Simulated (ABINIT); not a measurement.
## A GW run on In2O3 (R-3c) in ABINIT, with inputs changed

Aim: change inputs of a GW run on In2O3 (R-3c) and see what moves.

Program: ABINIT 10.8.3. Level of theory: LDA and many-body steps on it, plane waves. Results are calculated unless marked as measured.

## 1. The structure

It takes space group R-3c (No. 167, trigonal). The conventional cell has a = 5.487 Å, b = 5.487 Å, c = 14.510 Å, α = 90.00°, β = 90.00°, γ = 120.00°. In has 6 O at 2.12 to 2.26 Å nearest. Nearest to O lie 4 In at 2.12 to 2.26 Å. Farther neighbours and most contacts between anions are not listed.

The cell and positions come from the Crystallography Open Database and are kept as given unless a step says otherwise. This is not the form that In2O3 usually takes at ambient conditions.

## 2. Screening, 2×2×2 mesh, 102 bands, screening to 87.1 eV

This step: ABINIT 10.8.3; RPA screening on LDA, plane waves, norm-conserving pseudopotentials.

The RPA dielectric matrix is built and inverted for each q.

File run.abi:

```
acell 3*1.0 Angstrom
rprim 
  2.743499999981 1.583960463511 4.836666666700
  -2.743499999981 1.583960463511 4.836666666700
  0.000000000000 -3.167920927022 4.836666666700
ntypat 2
znucl 49 8
natom 10
typat 1 1 1 1 2 2 2 2 2 2
xred 
  0.357310000000 0.357310000000 0.357310000000
  0.142690000000 0.142690000000 0.142690000000
  0.642690000000 0.642690000000 0.642690000000
  0.857310000000 0.857310000000 0.857310000000
  0.548000000000 0.952000000000 0.250000000000
  0.250000000000 0.548000000000 0.952000000000
  0.952000000000 0.250000000000 0.548000000000
  0.452000000000 0.048000000000 0.750000000000
  0.750000000000 0.452000000000 0.048000000000
  0.048000000000 0.750000000000 0.452000000000
pp_dirpath "pseudos"
pseudos "In.upf, O.upf"
ecut 42
ngkpt 2 2 2
nshiftk 1
shiftk 0 0 0
kptopt 1
chksymbreak 0
istwfk *1
occopt 1
irdwfk 1
optdriver 3
nband 102
ecuteps 3.2
inclvkb 2
awtr 1
symchi 1
indata_prefix "in"
outdata_prefix "out"
tmpdata_prefix "tmp"
```

Launch:

```bash
OMP_NUM_THREADS=1 mpirun -n 8 abinit run.abi > log
```

The program printed:

```text
.Version 10.8.3 of ABINIT. v10.8.2 released Aug 2026.

 Symmetries : space group R-3 c (#167); Bravais hR (rhombohedral)
[... echo of the input left out ...]
== DATASET  1 ==================================================================
-   mpi_nproc: 8, omp_nthreads: 1 (-1 if OMP is not activated)

--- !DatasetInfo
iteration_state: {dtset: 1, }
dimensions: {natom: 10, nkpt: 4, mband: 102, nsppol: 1, nspinor: 1, nspden: 1, mpw: 11092, }
cutoff_energies: {ecut:  42.0, pawecutdg:  -1.0, }
electrons: {nelect:   1.20000000E+02, charge:   0.00000000E+00, occopt:   1.00000000E+00, tsmear:   1.00000000E-02, }

 SCREENING: Calculation of the susceptibility and dielectric matrices

 Based on a program developped by R.W. Godby, V. Olevano, G. Onida, and L. Reining.
 Incorporated in ABINIT by V. Olevano, G.-M. Rignanese, and M. Torrent.
.Using double precision arithmetic ; gwpc =  8

[... cell and pseudopotentials left out ...]
--------------------------------------------------------------------------------

 ==== K-mesh for the wavefunctions ====
 Number of points in the irreducible wedge :     4
[... list of points left out ...]
 Together with 12 symmetry operations and time-reversal symmetry
 yields     8 points in the full Brillouin Zone.

 ==== Q-mesh for the screening function ====
 Number of points in the irreducible wedge :     4
[... list of points left out ...]
 Together with 12 symmetry operations and time-reversal symmetry
 yields     8 points in the full Brillouin Zone.

 setmesh: FFT mesh size selected  =    48x   48x   48
          total number of points  =       110592

 vcoul_init : cutoff-mode = AUXILIARY_FUNCTION
 q-points for optical limit:   1
     1)      0.000010    0.000020    0.000030

- screening: taking advantage of time-reversal symmetry
- Maximum band index for partially occupied states nbvw = 60
- Remaining bands to be divided among processors   nbcw = 42
- Number of bands treated by each node ~5

 Number of electrons calculated from density =  120.0000; Expected =  120.0000
 average of density, n =  0.141006
 r_s =    1.1919
 omega_plasma =   36.2222 [eV]

 calculating chi0 at frequencies [eV] :
  1    0.000000E+00    0.000000E+00
  2    0.000000E+00    3.622218E+01

--------------------------------------------------------------------------------
  q-point number  1        q = ( 0.000000, 0.000000, 0.000000) [r.l.u.]
--------------------------------------------------------------------------------
[... chi0 elements left out ...]
 For q-point:  0.000010 0.000020 0.000030
  dielectric constant =   8.3114
  dielectric constant without local fields =   8.6197

  Average fulfillment of the sum rule on Im[epsilon] for q-point    1 :     18.02  [%]
[... wings left out ...]
  q-point number  2        q = ( 0.500000, 0.000000, 0.000000) [r.l.u.]
--------------------------------------------------------------------------------
[... chi0 elements left out ...]
  Average fulfillment of the sum rule on Im[epsilon] for q-point    2 :     22.67  [%]

 [... 2 further q-points ...]
```

The job ended after 80 s (8 MPI ranks of AMD EPYC 7R43, shared host; peak memory 5.4 GiB; 11 min of CPU time).

This step gave:

```yaml
eps_infinity_with_local_fields_on_this_mesh_along_the_program_s_q_direction: 8.311
the_same_without_local_fields: 8.620
plasma_frequency: 36.22 eV
plane_waves_in_the_screening_matrix: 235
```

Local fields lower ε∞ by 4 %. On a Γ-centred mesh this coarse the value itself is usually too large, while a short band sum pulls it down.

## 3. Base

The self-energy is evaluated for the states that the input lists, and the levels follow from it, in one-shot runs by the linearised quasiparticle equation.

This step: G0W0 on LDA, plane waves, norm-conserving pseudopotentials.

Edit run.abi of step 2 so:

```diff
@@ -31,8 +31,17 @@
 irdwfk 1
-optdriver 3
+optdriver 4
 nband 102
+gwcalctyp 0
+ecutsigx 42
+symsigma 1
+nkptgw 2
+kptgw 
+  0.5000000000 0.5000000000 0.0000000000
+  0.0000000000 0.0000000000 0.0000000000
+bdgw 
+  59 62
+  59 62
 ecuteps 3.2
-inclvkb 2
-awtr 1
-symchi 1
+irdscr 1
+ppmodel 1
 indata_prefix "in"
```

The program printed:

```text
.Version 10.8.3 of ABINIT. v10.8.2 released Aug 2026.

 Symmetries : space group R-3 c (#167); Bravais hR (rhombohedral)
[... echo of the input left out ...]
== DATASET  1 ==================================================================
-   mpi_nproc: 8, omp_nthreads: 1 (-1 if OMP is not activated)

--- !DatasetInfo
iteration_state: {dtset: 1, }
dimensions: {natom: 10, nkpt: 4, mband: 102, nsppol: 1, nspinor: 1, nspden: 1, mpw: 11092, }
cutoff_energies: {ecut:  42.0, pawecutdg:  -1.0, }
electrons: {nelect:   1.20000000E+02, charge:   0.00000000E+00, occopt:   1.00000000E+00, tsmear:   1.00000000E-02, }

 SIGMA: Calculation of the GW corrections

 Based on a program developped by R.W. Godby, V. Olevano, G. Onida, and L. Reining.
 Incorporated in ABINIT by V. Olevano, G.-M. Rignanese, and M. Torrent.
.Using double precision arithmetic ; gwpc =  8

[... cell and pseudopotentials left out ...]
--------------------------------------------------------------------------------

 ==== K-mesh for the wavefunctions ====
 Number of points in the irreducible wedge :     4
[... list of points left out ...]
 Together with 12 symmetry operations and time-reversal symmetry
 yields     8 points in the full Brillouin Zone.

 ==== Q-mesh for screening function ====
 Number of points in the irreducible wedge :     4
[... list of points left out ...]
 Together with 12 symmetry operations and time-reversal symmetry
 yields     8 points in the full Brillouin Zone.

 vcoul_init : cutoff-mode = AUXILIARY_FUNCTION
 q-points for optical limit:   1
     1)      0.000010    0.000020    0.000030
 setmesh: FFT mesh size selected  =    64x   64x   64
          total number of points  =       262144

 Number of electrons calculated from density =  120.0000; Expected =  120.0000
 average of density, n =  0.141006
 r_s =    1.1919
 omega_plasma =   36.2222 [eV]

 === KS Band Gaps ===
  >>>> For spin  1
   Minimum direct gap =   1.2462 [eV], located at k-point      :   0.0000  0.0000  0.0000
   Fundamental gap    =   1.2343 [eV], Top of valence bands at :   0.5000  0.5000  0.0000
                                       Bottom of conduction at :   0.0000  0.0000  0.0000
 SIGMA fundamental parameters:
 PLASMON POLE MODEL  1
 number of plane-waves for SigmaX                11031
 number of plane-waves for SigmaC and W            235
 number of plane-waves for wavefunctions         11031
 number of bands                                   102
 number of independent spin polarizations            1
 number of spinorial components                      1
 number of k-points in IBZ                           4
 number of q-points in IBZ                           4
 number of symmetry operations                      12
 number of k-points in BZ                            8
 number of q-points in BZ                            8
 number of frequencies for dSigma/dE                 9
 frequency step for dSigma/dE [eV]                0.25
 number of omega for Sigma on real axis              0
 max omega for Sigma on real axis  [eV]           0.00
 zcut for avoiding poles [eV]                     0.10

 EPSILON^-1 parameters (SCR file):
 dimension of the eps^-1 matrix on file            235
 dimension of the eps^-1 matrix used               235
 number of plane-waves for wavefunctions         11031
 number of bands                                   102
 number of q-points in IBZ                           4
 number of frequencies                               2
 number of real frequencies                          1
 number of imag frequencies                          1

 matrix elements of self-energy operator (all in [eV])

 Perturbative Calculation

--- !SelfEnergy_ee
iteration_state: {dtset: 1, }
kpoint     : [   0.500,    0.500,    0.000, ]
spin       : 1
KS_gap     :    5.130
QP_gap     :    7.030
Delta_QP_KS:    1.901
data: !SigmaeeData |
     Band     E0 <VxcDFT>   SigX SigC(E0)      Z dSigC/dE  Sig(E)    E-E0       E
       59   5.079 -20.634 -25.264   5.073   0.775  -0.291 -20.291   0.343   5.422
       60   5.128 -20.454 -25.207   5.175   0.773  -0.294 -20.128   0.326   5.455
       61  10.258 -17.471 -12.366  -2.380   0.817  -0.224 -15.244   2.227  12.485
       62  10.566 -17.425 -12.318  -2.353   0.812  -0.232 -15.189   2.236  12.802

--- !SelfEnergy_ee
iteration_state: {dtset: 1, }
kpoint     : [   0.000,    0.000,    0.000, ]
spin       : 1
KS_gap     :    1.246
QP_gap     :    2.647
Delta_QP_KS:    1.401
data: !SigmaeeData |
     Band     E0 <VxcDFT>   SigX SigC(E0)      Z dSigC/dE  Sig(E)    E-E0       E
       59   5.117 -20.973 -25.537   4.987   0.777  -0.288 -20.644   0.329   5.445
       60   5.117 -20.973 -25.537   4.987   0.777  -0.288 -20.644   0.329   5.445
       61   6.363 -15.062 -10.623  -2.368   0.835  -0.197 -13.332   1.730   8.092
       62  10.594 -13.709  -8.216  -2.994   0.836  -0.196 -11.621   2.088  12.682

== END DATASET(S) ==============================================================
================================================================================

 -outvars: echo values of variables after computation  --------
           etotal      0.0000000000E+00
            nband         102
             nkpt           4
          spgroup         167
 [... the other variables as echoed above ...]

 Calculation completed.
```

It took 14 s on 8 MPI ranks; peak memory 2.2 GiB; 1.8 min of CPU time.

Numbers from this step:

```yaml
g0w0_gap_on_the_points_computed: 2.637 eV
starting_gap_on_the_mesh: 1.234 eV
k_of_the_valence_top: 0.5, 0.5, 0
k_of_the_conduction_bottom: 0, 0, 0
z_at_the_valence_top: 0.773
z_at_the_conduction_bottom: 0.835
least_direct_g0w0_gap_on_the_computed_points: 2.647 eV
```

The gap on the mesh goes from 1.23 eV to 2.64 eV, a correction of +1.40 eV.

## 4. No symmetry in the self-energy

Edit run.abi of step 3 so:

```diff
@@ -35,3 +35,3 @@
 ecutsigx 42
-symsigma 1
+symsigma 0
 nkptgw 2
```

The program printed:

```text
.Version 10.8.3 of ABINIT. v10.8.2 released Aug 2026.

 Symmetries : space group R-3 c (#167); Bravais hR (rhombohedral)
[... echo of the input left out ...]
== DATASET  1 ==================================================================
-   mpi_nproc: 8, omp_nthreads: 1 (-1 if OMP is not activated)

--- !DatasetInfo
iteration_state: {dtset: 1, }
dimensions: {natom: 10, nkpt: 4, mband: 102, nsppol: 1, nspinor: 1, nspden: 1, mpw: 11092, }
cutoff_energies: {ecut:  42.0, pawecutdg:  -1.0, }
electrons: {nelect:   1.20000000E+02, charge:   0.00000000E+00, occopt:   1.00000000E+00, tsmear:   1.00000000E-02, }

 SIGMA: Calculation of the GW corrections

 Based on a program developped by R.W. Godby, V. Olevano, G. Onida, and L. Reining.
 Incorporated in ABINIT by V. Olevano, G.-M. Rignanese, and M. Torrent.
.Using double precision arithmetic ; gwpc =  8

[... cell and pseudopotentials left out ...]
--------------------------------------------------------------------------------

 ==== K-mesh for the wavefunctions ====
 Number of points in the irreducible wedge :     4
[... list of points left out ...]
 Together with 12 symmetry operations and time-reversal symmetry
 yields     8 points in the full Brillouin Zone.

 ==== Q-mesh for screening function ====
 Number of points in the irreducible wedge :     4
[... list of points left out ...]
 Together with 12 symmetry operations and time-reversal symmetry
 yields     8 points in the full Brillouin Zone.

 vcoul_init : cutoff-mode = AUXILIARY_FUNCTION
 q-points for optical limit:   1
     1)      0.000010    0.000020    0.000030
 setmesh: FFT mesh size selected  =    64x   64x   64
          total number of points  =       262144

 Number of electrons calculated from density =  120.0000; Expected =  120.0000
[...]
number of omega for Sigma on real axis              0
 max omega for Sigma on real axis  [eV]           0.00
 zcut for avoiding poles [eV]                     0.10

 EPSILON^-1 parameters (SCR file):
 dimension of the eps^-1 matrix on file            235
 dimension of the eps^-1 matrix used               235
 number of plane-waves for wavefunctions         11031
 number of bands                                   102
 number of q-points in IBZ                           4
 number of frequencies                               2
 number of real frequencies                          1
 number of imag frequencies                          1

 matrix elements of self-energy operator (all in [eV])

 Perturbative Calculation

--- !SelfEnergy_ee
iteration_state: {dtset: 1, }
kpoint     : [   0.500,    0.500,    0.000, ]
spin       : 1
KS_gap     :    5.130
QP_gap     :    7.030
Delta_QP_KS:    1.901
data: !SigmaeeData |
     Band     E0 <VxcDFT>   SigX SigC(E0)      Z dSigC/dE  Sig(E)    E-E0       E
       59   5.079 -20.634 -25.264   5.073   0.775  -0.291 -20.291   0.343   5.422
       60   5.128 -20.454 -25.207   5.175   0.773  -0.294 -20.128   0.326   5.455
       61  10.258 -17.471 -12.366  -2.380   0.817  -0.224 -15.244   2.227  12.485
[...]
--- !SelfEnergy_ee
iteration_state: {dtset: 1, }
kpoint     : [   0.000,    0.000,    0.000, ]
spin       : 1
KS_gap     :    1.246
QP_gap     :    2.647
Delta_QP_KS:    1.401
data: !SigmaeeData |
     Band     E0 <VxcDFT>   SigX SigC(E0)      Z dSigC/dE  Sig(E)    E-E0       E
[...]
61   6.363 -15.062 -10.623  -2.368   0.835  -0.197 -13.332   1.730   8.092
       62  10.594 -13.709  -8.216  -2.994   0.836  -0.196 -11.621   2.088  12.682

== END DATASET(S) ==============================================================
================================================================================

 -outvars: echo values of variables after computation  --------
           etotal      0.0000000000E+00
            nband         102
             nkpt           4
          spgroup         167
 [... the other variables as echoed above ...]

 Calculation completed.
```

The job ended after 18 s (8 MPI ranks; peak memory 2.6 GiB; 2.3 min of CPU time).

Numbers from this step:

| Quantity | Value |
| --- | --- |
| G0W0 gap on the points computed | 2.637 eV |
| starting gap on the mesh | 1.234 eV |
| k of the valence top | 0.5, 0.5, 0 |
| k of the conduction bottom | 0, 0, 0 |
| Z at the valence top | 0.773 |
| Z at the conduction bottom | 0.835 |
| least direct G0W0 gap on the computed points | 2.647 eV |

Against G0W0 in ABINIT (2×2×2 mesh, 102 bands, screening to 87.1 eV, Godby-Needs plasmon pole), the gap moves by +0.000 eV.

## 5. Broadening of the poles

Edit run.abi of step 4 so:

```diff
@@ -35,3 +35,3 @@
 ecutsigx 42
-symsigma 0
+symsigma 1
 nkptgw 2
@@ -46,2 +46,3 @@
 ppmodel 1
+zcut 0.01 eV
 indata_prefix "in"
```

The program printed:

```text
.Version 10.8.3 of ABINIT. v10.8.2 released Aug 2026.

 Symmetries : space group R-3 c (#167); Bravais hR (rhombohedral)
[... echo of the input left out ...]
== DATASET  1 ==================================================================
-   mpi_nproc: 8, omp_nthreads: 1 (-1 if OMP is not activated)

--- !DatasetInfo
iteration_state: {dtset: 1, }
dimensions: {natom: 10, nkpt: 4, mband: 102, nsppol: 1, nspinor: 1, nspden: 1, mpw: 11092, }
cutoff_energies: {ecut:  42.0, pawecutdg:  -1.0, }
[...]
Band     E0 <VxcDFT>   SigX SigC(E0)      Z dSigC/dE  Sig(E)    E-E0       E
[...]
61   6.363 -15.062 -10.623  -2.368   0.835  -0.197 -13.332   1.730   8.092
       62  10.594 -13.709  -8.216  -2.994   0.836  -0.197 -11.621   2.088  12.682

== END DATASET(S) ==============================================================
================================================================================

 -outvars: echo values of variables after computation  --------
           etotal      0.0000000000E+00
            nband         102
             nkpt           4
          spgroup         167
 [... the other variables as echoed above ...]

 Calculation completed.
```

It took 14 s on 8 MPI ranks; peak memory 2.4 GiB; 1.8 min of CPU time.

This step gave:

- G0W0 gap on the points computed: 2.637 eV
- starting gap on the mesh: 1.234 eV
- k of the valence top: 0.5, 0.5, 0
- k of the conduction bottom: 0, 0, 0
- least direct G0W0 gap on the computed points: 2.647 eV

Against G0W0 in ABINIT (2×2×2 mesh, 102 bands, screening to 87.1 eV, Godby-Needs plasmon pole), the gap moves by +0.000 eV.

[end of part 1 of 2]

[Paths, hosts, dates, memory and timing lines, banners, echoed tables and standing remarks are left out of the program output.]

[Logs are printed without paths, hosts, clocks, repeated set-up lines and the standing remarks that a program may print on its own settings, such as how far it seeks lower states.]

[Runs of the session that timed out or met a known fault of the program may be left out.]

[Hosts, paths, dates, database ids (printed as entryN), source tags and the programs' standing remarks are cut or masked in the printed files.]

[G0W0 gaps are taken among the corrected bands and points alone; a level outside them can change the order at an edge.]

[Where the unnamed code stands beside ABINIT at settings called matched, ABINIT's density can come from a denser mesh and the files from another edition; pairs whose starting gaps differed by over 0.03 eV were left out, so agreement reads better than it is.]
